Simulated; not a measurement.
# Quasiparticle gap of Ge2MoN4 (MoSi2N4-type monolayer), part 2 of 2

Wanted: the gap of Ge2MoN4 (MoSi2N4-type monolayer) with a many-body correction, and the time that it takes.

LDA, then G0W0 on it, plane waves, PAW. Known limits of the many-body steps: finite bands, screening cutoff and k mesh; no spin-orbit coupling in G0W0; screening cutoff under 40 eV in some runs; crude mesh.

So far. Step 2 (Bands along the symmetry lines): Over mesh and path the gap is 1.010 eV, from k = (0.050, 0.000, 0.000) to k = (0.333, 0.333, 0.000). The least direct gap found is 1.738 eV, at k = (0.333, 0.333, 0.000). On the 9×9×1 mesh alone the same run gives 1.024 eV, so that mesh misses an edge of LDA: 1.024 − 1.010 = +0.014 eV. The program's warnings for this run: xc potential rough in thin density.

In doubt: masses and optical values from hybrid runs of this build are listed as unsure (in some of the runs), which bears on the screening that GW takes from such a start.

**4. Spin-orbit coupling**

This run has two-component orbitals with spin-orbit coupling.

This step: DFT, LDA with spin-orbit coupling, plane waves, PAW; PAW set soft_1.

Input file input.yaml:

```yaml
crystal:
  lattice:
    - [2.9743497379, 0.0, 0.0]
    - [-1.4871748689, 2.5758624327, 0.0]
    - [0.0, 0.0, 37.7]
  atoms:
    - { symbol: Mo, position: [0.0, 0.0, 0.5] }
    - { symbol: "N", position: [0.3333333333, 0.6666666667, 0.5317146755] }
    - { symbol: "N", position: [0.3333333333, 0.6666666667, 0.4682853245] }
    - { symbol: Ge, position: [0.3333333333, 0.6666666667, 0.5806690192] }
    - { symbol: Ge, position: [0.3333333333, 0.6666666667, 0.4193309808] }
    - { symbol: "N", position: [0.6666666667, 0.3333333333, 0.5964224723] }
    - { symbol: "N", position: [0.6666666667, 0.3333333333, 0.4035775277] }
  periodic: [true, true, false]
kpoints:
  mp_grid: { grid: [9, 9, 1] }
  band_path:
    path:
      - [0, 0, 0]
      - [0.5, 0, 0]
      - [0.3333333333333, 0.3333333333333, 0]
      - [0, 0, 0]
    npoints: 10
hamiltonian:
  xc: lda
  pseudopotentials: { kind: paw_fr, paw: { folder: soft_1 }, xc_functional: pbe }
scf:
  occupations: { method: fermi_dirac, width: 0.02 }
  n_extra_bands: 12
magnetization:
  noncollinear: true
  spin_orbit: true
output:
  eigenvalues: true
```

Started as:

```sh
$ dft run input.yaml --threads 4 --pin off --max-ram 17510MiB --backend cpu --events-out ev --progress --plain --runs-dir out
```

Numbers of over 12 decimals in the logs are rounded to 6 here.

The log of the run:

```text
[...]
non-collinear run that drives no moment, with spin-orbit: no starting moment large enough to seed its density (crystal.atoms[].spin), no starting occupations that ask for one, no magnetisation constraint and no magnetic field, so the semilocal B_xc is pinned to zero
Crystal: 7 atoms, lattice volume = 288.839 Å³
Basis set: ecut = 420 eV, 5513 PW (Γ)
Bands: 74, of which v1, the nominal top of the filled ones, is band 62 counted from 1 (61 counted from 0)
Symmetry: 12 space group operations + 12 with time reversal
[...]
k-points: 12 of 81 (time reversal used)
Projection manifold: j_resolved (fully-relativistic pseudo-atomic orbitals)
[...]
SCF iter   1: F=—  HF=-14782.710427 eV  |F-HF|=—  |Δ(HF+E_count)|=         —  Δρ=9.97e-2  dr2=3.37e1  dr2_m=0.00e0 (ungated)  ethr=3.10e-3  |M|=0.00e0 ∫|m|=0.00e0 μB  |m|>n=0.0e0 m-floor=0.0e0 τ_xc=0.0e0  β_m=0.30  ⟨swp⟩=11.2  Hψ=6333  notcnv=0  defer=4
[...]
spin=Noncollinear: Resta preconditioning applied to the charge; magnetization (m_x, m_y, m_z) channels mix plain (no charge-response kernel on spin).
SCF iter   2: F=—  HF=-14774.397573 eV  |F-HF|=—  |Δ(HF+E_count)|=    8.31e0  Δρ=2.94e-2  dr2=2.37e0  dr2_m=0.00e0 (ungated)  ethr=3.10e-3  |M|=0.00e0 ∫|m|=0.00e0 μB  |m|>n=0.0e0 m-floor=0.0e0 τ_xc=0.0e0  β_m=0.32  ⟨swp⟩=5.0  Hψ=2491  notcnv=0  defer=62
[...]
SCF iter  11: F=-14773.716601 eV  HF=-14773.716601 eV  |F-HF|=1.05e-8  |Δ(HF+E_count)|=   8.01e-9  Δρ=2.15e-6  dr2=1.48e-8  dr2_m=0.00e0 (ungated)  ethr=1.61e-10  |M|=0.00e0 ∫|m|=0.00e0 μB  |m|>n=0.0e0 m-floor=0.0e0 τ_xc=0.0e0  ⟨swp⟩=2.2  Hψ=1633  notcnv=0
SCF 1 converged in 11 iterations: F = -14773.716601 eV  dr2 = 1.48e-8
[...]
SCF converged after 11 iterations
Magnetization: |M| = 0.0000 μB,  M = (+0.0000, +0.0000, +0.0000) μB
Absolute magnetization: 0.0000 μB (∫|m|)
  site 0: m = (+0.0000, +0.0000, +0.0000) μB, |m| = 0.0000 μB  (R = 0.86 Å)
  site 1: m = (+0.0000, +0.0000, +0.0000) μB, |m| = 0.0000 μB  (R = 0.76 Å)
  site 2: m = (+0.0000, +0.0000, +0.0000) μB, |m| = 0.0000 μB  (R = 0.76 Å)
  site 3: m = (+0.0000, +0.0000, +0.0000) μB, |m| = 0.0000 μB  (R = 0.75 Å)
  site 4: m = (+0.0000, +0.0000, +0.0000) μB, |m| = 0.0000 μB  (R = 0.75 Å)
  site 5: m = (+0.0000, +0.0000, +0.0000) μB, |m| = 0.0000 μB  (R = 0.75 Å)
  site 6: m = (+0.0000, +0.0000, +0.0000) μB, |m| = 0.0000 μB  (R = 0.75 Å)
Free energy (F): -14773.716601 eV
[...]
Internal energy: -14773.716601 eV  (E = F + TS)
E sigma→0 (E₀):  -14773.716601 eV
Fermi energy:    -5.206949 eV
[...]
--- Band table (eV; the first three rows and the last of 12) ---
  k-point 0: bands = [... 58 lower, -7.7118, -7.7118, -5.7121, -5.7121, -3.3918, -3.3918, -3.3227, -3.3227, ... 8 higher]
  k-point 1: bands = [... 58 lower, -7.5375, -7.5375, -5.8227, -5.8227, -3.6134, -3.6134, -3.2847, -3.2847, ... 8 higher]
  k-point 2: bands = [... 58 lower, -7.7112, -7.7112, -6.5954, -6.5954, -3.4159, -3.4159, -3.1210, -3.1210, ... 8 higher]
  k-point 11: bands = [... 58 lower, -8.1546, -8.1473, -6.4941, -6.3544, -4.6898, -4.6869, -2.4046, -2.2405, ... 8 higher]
```

Wall time 2.1 min (4 threads of Arm Neoverse N1, shared host); peak memory 2 GiB; 8.1 min of CPU time.

This step gave:

```
filled bands                    : 62
gap                             : 1.008 eV
valence top at                  : k = (0.050, 0.000, 0.000)
conduction bottom at            : K
least direct gap                : 1.665 eV
cell height                     : 37.70 Å
thickness between outer atoms   : 7.270 Å
ionisation potential (top face) : 5.697 eV
electron affinity (top face)    : 4.690 eV
```

Over mesh and path the gap is 1.008 eV, from k = (0.050, 0.000, 0.000) to k = (0.333, 0.333, 0.000). The least direct gap found is 1.665 eV, at k = (0.333, 0.333, 0.000). On the 9×9×1 mesh alone the same run gives 1.022 eV, so that mesh misses an edge of LDA+SOC: 1.022 − 1.008 = +0.014 eV. LDA+SOC against LDA: 1.008 − 1.010 = −0.002 eV, with the same mesh, set of files (read in its fully relativistic form for the spin-orbit run) and cutoff, and both edges at the same k points.

**5. The runs together**

Each gap is the least one over the points named; times are wall times on shared hosts, not benchmarks. A G0W0 time includes the run's own self-consistent start. Rows marked * are further runs, not shown as steps, whose inputs differ from the G0W0 step on the same start in the columns given; solver thresholds can differ too. Rows marked ? have an edge level that the program doubts.

```csv
level,mesh,"files, cutoff","bands summed, screening",points,gap (eV),valence top,conduction bottom,least direct gap (eV),time
LDA,9×9×1,"soft_1 PAW, 420 eV",-,mesh and path,1.010,"(0.050, 0.000, 0.000)","(0.333, 0.333, 0.000)",1.738,19 s
LDA+SOC,9×9×1,"soft_1 PAW, 420 eV",-,mesh and path,1.008,"(0.050, 0.000, 0.000)","(0.333, 0.333, 0.000)",1.665,2.1 min
G0W0@LDA*?,6×6×1,"soft_1 PAW, 420 eV","87, 19.5 eV",6 of 7 irreducible mesh points,1.775,Γ,"(0.333, 0.333, 0.000)",2.384,43 s
G0W0@LDA*,6×6×1,"soft_1 PAW, 420 eV","190, 39 eV",6 of 7 irreducible mesh points,1.727,Γ,"(0.333, 0.333, 0.000)",2.411,98 s
G0W0@LDA,6×6×1,"soft_1 PAW, 420 eV","374, 65 eV",6 of 7 irreducible mesh points,1.700,Γ,"(0.333, 0.333, 0.000)",2.412,5.8 min
G0W0@LDA*,6×6×1,"soft_1 PAW, 420 eV","662, 97.5 eV",6 of 7 irreducible mesh points,1.716,Γ,"(0.333, 0.333, 0.000)",2.440,22 min
G0W0@LDA*,9×9×1,"soft_1 PAW, 420 eV","190, 39 eV",6 of 12 irreducible mesh points,1.762,Γ,"(0.333, 0.333, 0.000)",2.416,5.3 min
G0W0@LDA*?,3×3×1,"soft_1 PAW, 420 eV","190, 39 eV",all 3 irreducible mesh points,1.228,Γ,"(0.333, 0.333, 0.000)",2.101,27 s
```

**6. Outcome**

* LDA gap over mesh and path: 1.010 eV, from k = (0.050, 0.000, 0.000) to k = (0.333, 0.333, 0.000)
* G0W0@LDA gap over 6 of 7 irreducible mesh points: 1.700 eV, from k = Γ to k = (0.333, 0.333, 0.000)
* LDA+SOC gap over mesh and path: 1.008 eV
* GW settings: 6×6×1 mesh, 343 empty bands, screening to 65 eV, PAW set soft_1 files
* known limits: finite bands, screening cutoff and k mesh; no spin-orbit coupling in G0W0; screening cutoff under 40 eV in some runs; crude mesh

Over 6 of 7 irreducible mesh points the G0W0 gap is 1.700 eV, from k = Γ to k = (0.333, 0.333, 0.000). The LDA gap of this run on the mesh is 1.021 eV. The two states that bound the G0W0 gap lie that far apart at the start, so the correction of the gap is 1.700 − 1.021 = +0.679 eV. The valence state moves by −5.279 − (−5.717) = +0.438 eV and the conduction state by −3.580 − (−4.696) = +1.116 eV, on the run's own scale; how far single levels stand from their limit in bands is not shown. Over mesh and path, LDA puts the valence top at k = (0.050, 0.000, 0.000), where no G0W0 correction was computed. The G0W0 gap over the whole zone is therefore not known from this run; at its settings it can only be equal to or under the 1.700 eV found, and no correction is carried over from another point. For the start itself the gap is 1.010 eV over mesh and path and 1.021 eV on the mesh of the G0W0 run, in runs that differ in mesh (9×9×1 and 6×6×1). From 87 bands and 19.5 eV to 662 bands and 97.5 eV the gap moves by 1.716 − 1.775 = −0.059 eV (rung by rung 1.775, 1.727, 1.700, 1.716 eV); bands and screening cutoff rise together, so their parts are not told apart. The gap turns back along the series (1.775, 1.727, 1.700, 1.716 eV), so no line is drawn and the limit is not known. With the 9×9×1 mesh in place of the 6×6×1 mesh and all else as in the G0W0@LDA row with 190 bands, the gap differs by 1.762 − 1.727 = +0.035 eV, and that of the start by 1.024 − 1.021 = +0.003 eV. With the 3×3×1 mesh in place of the 6×6×1 mesh and all else as in the G0W0@LDA row with 190 bands, the gap differs by 1.228 − 1.727 = −0.499 eV, and that of the start by 0.963 − 1.021 = −0.058 eV. The program doubts an edge level of G0W0@LDA with 190 bands (3×3×1, soft_1 PAW). G0W0 on other starts in this series, not shown as steps and not all at these settings: 1.884 eV on HSE06 (6×6×1, soft_1 PAW, 190 bands, 39 eV). LDA+SOC against LDA: 1.008 − 1.010 = −0.002 eV, with the same mesh, set of files (read in its fully relativistic form for the spin-orbit run) and cutoff, and both edges at the same k points. What spin-orbit coupling does to the G0W0 levels was not computed, so no sum with the G0W0 gap is formed. For the G0W0 step: the program's warnings for this run: metallic iterate. For the further run with 87 bands on the 6×6×1 mesh, the program warns: metallic iterate. For the further run with 190 bands on the 6×6×1 mesh, the program warns: metallic iterate. For the further run with 662 bands on the 6×6×1 mesh, the program warns: metallic iterate. For the further run with 190 bands on the 9×9×1 mesh, the program warns: metallic iterate. For the further run with 190 bands on the 3×3×1 mesh, the program warns: metallic iterate. The G0W0 runs are scalar-relativistic. G0W0 is shown with one set of atomic data (soft_1 PAW), so the error from the files is not known here. A screening cutoff under 40 eV is crude: G0W0@LDA with 87 bands at 19.5 eV and G0W0@LDA with 190 bands at 39 eV. The 3×3×1 mesh is crude for this cell: the images of its supercell lie only 9 Å apart.

[Paths, hosts, dates, memory and timing lines, banners, echoed tables and standing remarks are left out of the program output.]

[Logs are printed without paths, hosts, clocks, repeated set-up lines and the standing remarks that a program may print on its own settings, such as how far it seeks lower states.]

[Runs of the session that timed out or met a known fault of the program may be left out.]

[Cells called generated may have been cut or substituted from an entry of the Crystallography Open Database or the Materials Project.]

[Hosts, paths, dates, database ids (printed as entryN), source tags and the programs' standing remarks are cut or masked in the printed files.]
